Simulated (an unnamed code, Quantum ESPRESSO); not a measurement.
# Gate doping of 1T-MgBr2, 1 layer, part 3 of 7

How rigid are the bands of 1T-MgBr2, 1 layer under field-effect doping?

Quantum ESPRESSO 7.5; plane-wave DFT, PBE, GBRV ultrasoft pseudopotentials; geometry by the unnamed code with PAW datasets.

So far. Step 3 (Ground state: neutral sheet, no gate): The run needed 11 iterations to bring the estimated error under 1e-07 Ry.

## Step 6: Band structure: neutral sheet, no gate

The density is frozen and the levels are solved along a path.

File g0.bands.in:

```
&control
  prefix = 'g0.bands'
  outdir = './out'
  pseudo_dir = './pseudo'
  calculation = 'bands'
  tefield = .true.
  dipfield = .true.
/
&system
  ibrav = 0
  nat = 3
  ntyp = 2
  ecutwfc = 40
  ecutrho = 200
  occupations = 'smearing'
  smearing = 'fd'
  degauss = 0.004
  edir = 3
  emaxpos = 0.224965
  eopreg = 0.01
  eamp = 0.0
  nbnd = 18
/
&electrons
  conv_thr = 1e-07
  mixing_beta = 0.4
  electron_maxstep = 120
  mixing_mode = 'local-TF'
/
ATOMIC_SPECIES
  Br  79.9040  br_pbe_v1.4.uspp.F.UPF
  Mg  24.3050  mg_pbe_v1.4.uspp.F.UPF
CELL_PARAMETERS angstrom
  3.88116207667494 0.00000000000000 0.00000000000000
  -1.94058103833747 3.36118495460527 -0.00000000000000
  0.00000000000000 0.00000000000000 24.47621236300000
ATOMIC_POSITIONS crystal
  Br  0.666666666667 0.333333333333 0.438425020650
  Mg  0.000000000000 -0.000000000000 0.500000197137
  Br  0.333333333333 0.666666666667 0.561574782213
K_POINTS crystal_b
4
  0.0000000000 0.0000000000 0.0000000000 14
  0.5000000000 0.0000000000 0.0000000000 14
  0.3333333333 0.3333333333 0.0000000000 14
  0.0000000000 0.0000000000 0.0000000000 1
```

Command:

```sh
cp -r out/g0.save out/g0.bands.save
cp out/g0.xml out/g0.bands.xml
OMP_NUM_THREADS=1 mpirun -n 4 pw.x -nk 4 -in g0.bands.in > g0.bands.out
```

What it wrote:

```text
[banner, memory and clock lines left out]
Program PWSCF v.7.5 starts

          URL

     Presently no symmetry can be used with electric field

     Atomic positions and unit cell read from directory:
     ./out/g0.bands.save/

     G-vector sticks info

     bravais-lattice index     =            0
     lattice parameter (alat)  =       7.3343  a.u.
     unit-cell volume          =    2154.7406 (a.u.)^3
     number of atoms/cell      =            3
     number of atomic types    =            2
     number of electrons       =        24.00
     number of Kohn-Sham states=           18
     kinetic-energy cutoff     =      40.0000  Ry
     charge density cutoff     =     200.0000  Ry
     Exchange-correlation=  SLA  PW   PBX  PBC
                           (   1   4   3   4   0   0   0)

     celldm(1)=   7.334333  celldm(2)=   0.000000  celldm(3)=   0.000000
     celldm(4)=   0.000000  celldm(5)=   0.000000  celldm(6)=   0.000000

     crystal axes: (cart. coord. in units of alat)
               a(1) = (   1.000000   0.000000   0.000000 )
               a(2) = (  -0.500000   0.866025  -0.000000 )
               a(3) = (   0.000000   0.000000   6.306413 )

     reciprocal axes: (cart. coord. in units 2 pi/alat)
               b(1) = (  1.000000  0.577350 -0.000000 )
               b(2) = (  0.000000  1.154701  0.000000 )
               b(3) = ( -0.000000  0.000000  0.158569 )

     PseudoPot. # 1 for Br read from file:
     ./pseudo/br_pbe_v1.4.uspp.F.UPF
     Pseudo is Ultrasoft + core correction, Zval =  7.0
     Generated by new atomic code, or converted to UPF format
     Using radial grid of  879 points,  6 beta functions with:
                l(1) =   0
                l(2) =   0
                l(3) =   1
                l(4) =   1
                l(5) =   2
                l(6) =   2
     Q(r) pseudized with  8 coefficients,  rinner =    1.100   1.100   1.100
                                                       1.100   1.100

     PseudoPot. # 2 for Mg read from file:
     ./pseudo/mg_pbe_v1.4.uspp.F.UPF
     Pseudo is Ultrasoft, Zval = 10.0
     Generated by new atomic code, or converted to UPF format
     Using radial grid of  821 points,  7 beta functions with:
                l(1) =   0
                l(2) =   0
                l(3) =   0
                l(4) =   1
                l(5) =   1
                l(6) =   2
                l(7) =   2
     Q(r) pseudized with  8 coefficients,  rinner =    1.200   1.200   1.200
                                                       1.200   1.200

     atomic species   valence    mass     pseudopotential
     Br                7.00    79.90400     Br( 1.00)
     Mg               10.00    24.30500     Mg( 1.00)

     No symmetry found

   Cartesian axes

     site n.     atom                  positions (alat units)
         1        Br     tau(   1) = (   0.5000000   0.2886751   2.7648894  )
         2        Mg     tau(   2) = (   0.0000000   0.0000000   3.1532079  )
         3        Br     tau(   3) = (  -0.0000000   0.5773503   3.5415227  )

     number of k points=    43  Fermi-Dirac smearing, width (Ry)=  0.0040
                       cart. coord. in units 2pi/alat
        k(    1) = (   0.0000000   0.0000000   0.0000000), wk =   0.0465116
        k(    2) = (   0.0357143   0.0206197   0.0000000), wk =   0.0465116
        k(    3) = (   0.0714286   0.0412393   0.0000000), wk =   0.0465116
        k(    4) = (   0.1071429   0.0618590   0.0000000), wk =   0.0465116
        k(    5) = (   0.1428571   0.0824786   0.0000000), wk =   0.0465116
        k(    6) = (   0.1785714   0.1030983   0.0000000), wk =   0.0465116
        k(    7) = (   0.2142857   0.1237179   0.0000000), wk =   0.0465116
        k(    8) = (   0.2500000   0.1443376   0.0000000), wk =   0.0465116
        k(    9) = (   0.2857143   0.1649572   0.0000000), wk =   0.0465116
        k(   10) = (   0.3214286   0.1855769   0.0000000), wk =   0.0465116
        k(   11) = (   0.3571429   0.2061965   0.0000000), wk =   0.0465116
        k(   12) = (   0.3928571   0.2268162   0.0000000), wk =   0.0465116
        k(   13) = (   0.4285714   0.2474358   0.0000000), wk =   0.0465116
        k(   14) = (   0.4642857   0.2680555   0.0000000), wk =   0.0465116
        k(   15) = (   0.5000000   0.2886751   0.0000000), wk =   0.0465116
        k(   16) = (   0.4880952   0.3092948   0.0000000), wk =   0.0465116
        k(   17) = (   0.4761905   0.3299144   0.0000000), wk =   0.0465116
        k(   18) = (   0.4642857   0.3505341   0.0000000), wk =   0.0465116
        k(   19) = (   0.4523810   0.3711537   0.0000000), wk =   0.0465116
        k(   20) = (   0.4404762   0.3917734   0.0000000), wk =   0.0465116
        k(   21) = (   0.4285714   0.4123930   0.0000000), wk =   0.0465116
        k(   22) = (   0.4166667   0.4330127   0.0000000), wk =   0.0465116
        k(   23) = (   0.4047619   0.4536324   0.0000000), wk =   0.0465116
        k(   24) = (   0.3928571   0.4742520   0.0000000), wk =   0.0465116
        k(   25) = (   0.3809524   0.4948717   0.0000000), wk =   0.0465116
        k(   26) = (   0.3690476   0.5154913   0.0000000), wk =   0.0465116
        k(   27) = (   0.3571429   0.5361110   0.0000000), wk =   0.0465116
        k(   28) = (   0.3452381   0.5567306   0.0000000), wk =   0.0465116
        k(   29) = (   0.3333333   0.5773503   0.0000000), wk =   0.0465116
        k(   30) = (   0.3095238   0.5361110   0.0000000), wk =   0.0465116
        k(   31) = (   0.2857143   0.4948717   0.0000000), wk =   0.0465116
        k(   32) = (   0.2619048   0.4536324   0.0000000), wk =   0.0465116
        k(   33) = (   0.2380952   0.4123930   0.0000000), wk =   0.0465116
        k(   34) = (   0.2142857   0.3711537   0.0000000), wk =   0.0465116
        k(   35) = (   0.1904762   0.3299144   0.0000000), wk =   0.0465116
        k(   36) = (   0.1666667   0.2886751   0.0000000), wk =   0.0465116
        k(   37) = (   0.1428571   0.2474358   0.0000000), wk =   0.0465116
        k(   38) = (   0.1190476   0.2061965   0.0000000), wk =   0.0465116
        k(   39) = (   0.0952381   0.1649572   0.0000000), wk =   0.0465116
        k(   40) = (   0.0714286   0.1237179   0.0000000), wk =   0.0465116
        k(   41) = (   0.0476190   0.0824786   0.0000000), wk =   0.0465116
        k(   42) = (   0.0238095   0.0412393   0.0000000), wk =   0.0465116
        k(   43) = (   0.0000000   0.0000000   0.0000000), wk =   0.0465116

     Dense  grid:   103157 G-vectors     FFT dimensions: (  36,  36, 216)

     Smooth grid:    73681 G-vectors     FFT dimensions: (  30,  30, 192)

     The potential is recalculated from file :
     ./out/g0.bands.save/charge-density

[...]
3.4183   3.6019

          k = 0.3214 0.1856 0.0000 (  9223 PWs)   bands (ev):

   -79.1994 -45.9639 -45.9626 -45.9612 -18.0721 -17.7779  -7.7158  -7.1612
    -6.1744  -5.8333  -5.2967  -5.2203   0.9120   1.8228   2.7513   3.2644
     3.5965   3.8283

          k = 0.3571 0.2062 0.0000 (  9207 PWs)   bands (ev):

   -79.1993 -45.9639 -45.9628 -45.9613 -18.0153 -17.7624  -7.8364  -7.3030
    -6.1743  -5.8934  -5.3323  -5.2590   0.7785   1.8423   2.7240   3.4384
     3.7999   4.1135

          k = 0.3929 0.2268 0.0000 (  9203 PWs)   bands (ev):

   -79.1993 -45.9639 -45.9630 -45.9613 -17.9640 -17.7525  -7.9550  -7.4133
    -6.1416  -5.9420  -5.3739  -5.2914   0.6564   1.8517   2.6503   3.5996
     4.0335   4.4373

          k = 0.4286 0.2474 0.0000 (  9184 PWs)   bands (ev):

   -79.1993 -45.9639 -45.9631 -45.9614 -17.9215 -17.7483  -8.0512  -7.4939
    -6.0956  -5.9778  -5.4160  -5.3157   0.5614   1.8569   2.5721   3.6927
     4.3240   4.6492

          k = 0.4643 0.2681 0.0000 (  9156 PWs)   bands (ev):

   -79.1993 -45.9638 -45.9632 -45.9614 -17.8924 -17.7482  -8.1129  -7.5434
    -6.0558  -5.9996  -5.4495  -5.3308   0.5018   1.8607   2.5151   3.7290
     4.6376   4.6650

          k = 0.5000 0.2887 0.0000 (  9176 PWs)   bands (ev):

   -79.1993 -45.9638 -45.9633 -45.9614 -17.8817 -17.7489  -8.1340  -7.5602
    -6.0399  -6.0070  -5.4627  -5.3359   0.4815   1.8624   2.4944   3.7377
     4.6334   4.9570

          k = 0.4881 0.3093 0.0000 (  9172 PWs)   bands (ev):

   -79.1993 -45.9638 -45.9633 -45.9614 -17.8808 -17.7487  -8.1307  -7.5571
    -6.0407  -6.0239  -5.4585  -5.3446   0.4978   1.8816   2.5046   3.7438
     4.5857   4.9817

          k = 0.4762 0.3299 0.0000 (  9172 PWs)   bands (ev):

   -79.1993 -45.9638 -45.9632 -45.9614 -17.8783 -17.7481  -8.1208  -7.5478
    -6.0723  -6.0434  -5.4476  -5.3699   0.5452   1.9381   2.5354   3.7622
     4.4749   5.0277

          k = 0.4643 0.3505 0.0000 (  9182 PWs)   bands (ev):

   -79.1993 -45.9638 -45.9632 -45.9615 -17.8741 -17.7472  -8.1044  -7.5325
    -6.1464  -6.0494  -5.4339  -5.4088   0.6200   2.0292   2.5877   3.7935
     4.3375   5.0694

          k = 0.4524 0.3712 0.0000 (  9192 PWs)   bands (ev):

   -79.1993 -45.9638 -45.9632 -45.9615 -17.8684 -17.7460  -8.0816  -7.5113
    -6.2400  -6.0608  -5.4564  -5.4208   0.7160   2.1502   2.6628   3.8382
     4.1916   5.1033

          k = 0.4405 0.3918 0.0000 (  9192 PWs)   bands (ev):

   -79.1993 -45.9638 -45.9632 -45.9616 -17.8612 -17.7447  -8.0528  -7.4845
    -6.3473  -6.0811  -5.5062  -5.4103   0.8256   2.2948   2.7612   3.8977
     4.0483   5.1304

          k = 0.4286 0.4124 0.0000 (  9192 PWs)   bands (ev):

   -79.1993 -45.9638 -45.9631 -45.9617 -17.8528 -17.7435  -8.0184  -7.4525
    -6.4635  -6.1141  -5.5508  -5.4037   0.9402   2.4551   2.8818   3.9180
     3.9735   5.1503

          k = 0.4167 0.4330 0.0000 (  9180 PWs)   bands (ev):

   -79.1993 -45.9638 -45.9631 -45.9618 -17.8433 -17.7427  -7.9789  -7.4158
    -6.5842  -6.1623  -5.5839  -5.4013   1.0514   2.6218   3.0172   3.8146
     4.0676   5.1609

          k = 0.4048 0.4536 0.0000 (  9160 PWs)   bands (ev):

   -79.1993 -45.9638 -45.9630 -45.9619 -17.8329 -17.7423  -7.9352  -7.3753
    -6.7051  -6.2251  -5.6025  -5.4034   1.1520   2.7843   3.1453   3.7637
     4.1819   5.1586

          k = 0.3929 0.4743 0.0000 (  9158 PWs)   bands (ev):

   -79.1993 -45.9638 -45.9629 -45.9620 -17.8219 -17.7428  -7.8885  -7.3323
    -6.8222  -6.2981  -5.6072  -5.4100   1.2369   2.9320   3.2244   3.8060
     4.3165   5.1406

          k = 0.3810 0.4949 0.0000 (  9164 PWs)   bands (ev):

   -79.1993 -45.9638 -45.9629 -45.9621 -17.8106 -17.7443  -7.8406  -7.2884
    -6.9313  -6.3745  -5.6004  -5.4211   1.3033   3.0558   3.2403   3.9495
     4.4686   5.1067

          k = 0.3690 0.5155 0.0000 (  9168 PWs)   bands (ev):

   -79.1993 -45.9638 -45.9628 -45.9622 -17.7991 -17.7472  -7.7944  -7.2464
    -7.0276  -6.4470  -5.5851  -5.4368   1.3507   3.1492   3.2289   4.1434
     4.6300   5.0616

          k = 0.3571 0.5361 0.0000 (  9170 PWs)   bands (ev):

   -79.1993 -45.9638 -45.9627 -45.9623 -17.7878 -17.7517  -7.7545  -7.2103
    -7.1050  -6.5077  -5.5636  -5.4568   1.3805   3.2093   3.2187   4.3328
     4.7862   5.0172

          k = 0.3452 0.5567 0.0000 (  9154 PWs)   bands (ev):

   -79.1993 -45.9638 -45.9626 -45.9624 -17.7770 -17.7581  -7.7270  -7.1851
    -7.1562  -6.5486  -5.5378  -5.4810   1.3956   3.2195   3.2360   4.4664
     4.9177   4.9937

          k = 0.3333 0.5774 0.0000 (  9168 PWs)   bands (ev):

   -79.1993 -45.9638 -45.9625 -45.9625 -17.7684 -17.7650  -7.7174  -7.1758
    -7.1743  -6.5630  -5.5097  -5.5083   1.3997   3.2317   3.2325   4.5093
     4.9965   4.9996

          k = 0.3095 0.5361 0.0000 (  9156 PWs)   bands (ev):

   -79.1993 -45.9638 -45.9627 -45.9623 -17.7910 -17.7497  -7.7454  -7.1974
    -7.1208  -6.5097  -5.5745  -5.4470   1.3908   3.1540   3.2773   4.4187
     4.8188   4.9495

          k = 0.2857 0.4949 0.0000 (  9171 PWs)   bands (ev):

   -79.1993 -45.9638 -45.9628 -45.9622 -17.8254 -17.7387  -7.7868  -7.2368
    -6.9958  -6.3804  -5.6463  -5.3847   1.3796   3.0238   3.3083   4.2553
     4.6093   4.7895

          k = 0.2619 0.4536 0.0000 (  9181 PWs)   bands (ev):

   -79.1993 -45.9638 -45.9628 -45.9620 -17.8703 -17.7350  -7.8011  -7.2517
    -6.8495  -6.2141  -5.7132  -5.3271   1.3802   2.8825   3.2724   4.0560
     4.4175   4.6671

          k = 0.2381 0.4124 0.0000 (  9195 PWs)   bands (ev):

   -79.1993 -45.9638 -45.9628 -45.9618 -17.9248 -17.7392  -7.7773  -7.2222
    -6.7095  -6.0320  -5.7584  -5.2781   1.3953   2.7537   3.1262   3.8880
     4.2392   4.4517

          k = 0.2143 0.3712 0.0000 (  9203 PWs)   bands (ev):

   -79.1993 -45.9639 -45.9627 -45.9616 -17.9873 -17.7512  -7.7207  -7.1413
    -6.5914  -5.8465  -5.7629  -5.2400   1.4182   2.6459   2.8795   3.7951
     4.0069   4.1372

          k = 0.1905 0.3299 0.0000 (  9215 PWs)   bands (ev):

   -79.1994 -45.9639 -45.9625 -45.9614 -18.0550 -17.7701  -7.6478  -7.0082
    -6.4918  -5.7181  -5.6665  -5.2137   1.4294   2.5543   2.6092   3.6281
     3.6718   3.8848

          k = 0.1667 0.2887 0.0000 (  9227 PWs)   bands (ev):

   -79.1994 -45.9640 -45.9622 -45.9613 -18.1250 -17.7943  -7.5832  -6.8267
    -6.3813  -5.6351  -5.4995  -5.1983   1.3840   2.4008   2.4625   3.3146
     3.3427   3.6767

          k = 0.1429 0.2474 0.0000 (  9233 PWs)   bands (ev):

   -79.1994 -45.9640 -45.9620 -45.9612 -18.1940 -17.8217  -7.5484  -6.6042
    -6.2264  -5.5352  -5.3534  -5.1900   1.2267   2.3190   2.3441   2.9678
     3.0739   3.5174

          k = 0.1190 0.2062 0.0000 (  9235 PWs)   bands (ev):

   -79.1994 -45.9641 -45.9617 -45.9611 -18.2586 -17.8501  -7.5479  -6.3521
    -6.0170  -5.4351  -5.2489  -5.1703   0.9655   2.1672   2.3368   2.6590
     2.8609   3.3921

          k = 0.0952 0.1650 0.0000 (  9219 PWs)   bands (ev):

   -79.1994 -45.9641 -45.9614 -45.9610 -18.3160 -17.8771  -7.5708  -6.0859
    -5.7717  -5.3423  -5.2268  -5.0989   0.6553   1.9091   2.3442   2.4277
     2.7345   3.2812

          k = 0.0714 0.1237 0.0000 (  9249 PWs)   bands (ev):

   -79.1994 -45.9642 -45.9612 -45.9609 -18.3634 -17.9006  -7.6027  -5.8264
    -5.5314  -5.2511  -5.2331  -5.0289   0.3427   1.6055   2.2736   2.2801
     2.6773   3.1831

          k = 0.0476 0.0825 0.0000 (  9263 PWs)   bands (ev):

   -79.1994 -45.9642 -45.9610 -45.9608 -18.3988 -17.9187  -7.6323  -5.5990
    -5.3626  -5.2444  -5.1347  -4.9834   0.0692   1.3275   2.1732   2.1975
     2.6274   3.1062

          k = 0.0238 0.0412 0.0000 (  9271 PWs)   bands (ev):

   -79.1994 -45.9642 -45.9608 -45.9608 -18.4206 -17.9302  -7.6526  -5.4326
    -5.2909  -5.2591  -5.0100  -4.9624  -0.1216   1.1341   2.1146   2.1396
     2.5863   3.0575

          k = 0.0000 0.0000 0.0000 (  9303 PWs)   bands (ev):

   -79.1994 -45.9642 -45.9608 -45.9608 -18.4280 -17.9341  -7.6598  -5.3631
    -5.2725  -5.2725  -4.9578  -4.9578  -0.1906   1.0647   2.0952   2.1194
     2.5707   3.0408

     XML data file, pseudopotentials, collected wavefunctions

[key lines of the parts left out:]
Dipole field         -0.0000 Ry au,
```

Numbers from this step:

- valence top, on the run's zero: -4.958 eV
- conduction bottom, on the run's zero: -0.1906 eV

Band numbers count within the set of bands kept for display. Electronic bands along the path, in eV, zero at the highest filled level of the SCF mesh; v1 is the highest filled band, c1 the lowest empty one:

| point | v4 | v3 | v2 | v1 | c1 | c2 |
| --- | --- | --- | --- | --- | --- | --- |
| Γ | -0.32 | -0.32 | 0.00 | 0.00 | 4.77 | 6.02 |
| halfway | -1.07 | -0.73 | -0.29 | -0.18 | 6.01 | 6.75 |
| M | -1.08 | -1.05 | -0.51 | -0.38 | 5.44 | 6.82 |
| halfway | -1.63 | -1.21 | -0.63 | -0.44 | 6.01 | 7.58 |
| K | -2.22 | -1.61 | -0.55 | -0.55 | 6.36 | 8.19 |
| halfway | -1.42 | -0.68 | -0.54 | -0.24 | 6.34 | 7.36 |
| Γ | -0.32 | -0.32 | 0.00 | 0.00 | 4.77 | 6.02 |

The electronic bands as a text plot (rows in eV, shown from -3.2 to 6.0 only):

```
    5.8 |+      ++++++++        ++++                    +       +
    5.4 |     ++        ++++++++                         ++++
    5.1 |  +++                                               +
    4.7 |++                                                   +++
    4.3 |
    3.9 |
    3.5 |
    3.1 |
    2.8 |
    2.4 |
    2.0 |
    1.6 |
    1.2 |
    0.8 |
    0.5 |
    0.1 |********                                          ******
   -0.3 |******************************   ***********************
   -0.7 |  ************      ** ************************ *****
   -1.1 |     ** *******************          *****     ***
   -1.5 |       ***             **************   ********
   -1.8 |          **               **        ***   ****
   -2.2 |            ***             ***************
   -2.6 |************** *************   ****     ****************
   -3.0 |              *****************    *****
         Γ                   M           K                      Γ
```

Along this path the valence top lies at Γ and the conduction bottom at Γ.

[end of part 3 of 7]

[Logs are printed without paths, hosts, clocks, repeated set-up lines and the standing remarks that a program may print on its own settings, such as how far it seeks lower states.]

[Hosts, paths, dates, database ids (printed as entryN), source tags and the programs' standing remarks are cut or masked in the printed files.]

[Maps of the electrostatic potential energy from the unnamed code leave out the sawtooth potential of an applied field or a dipole correction, so their vacuum need not be flat; planar profiles and work functions include it.]
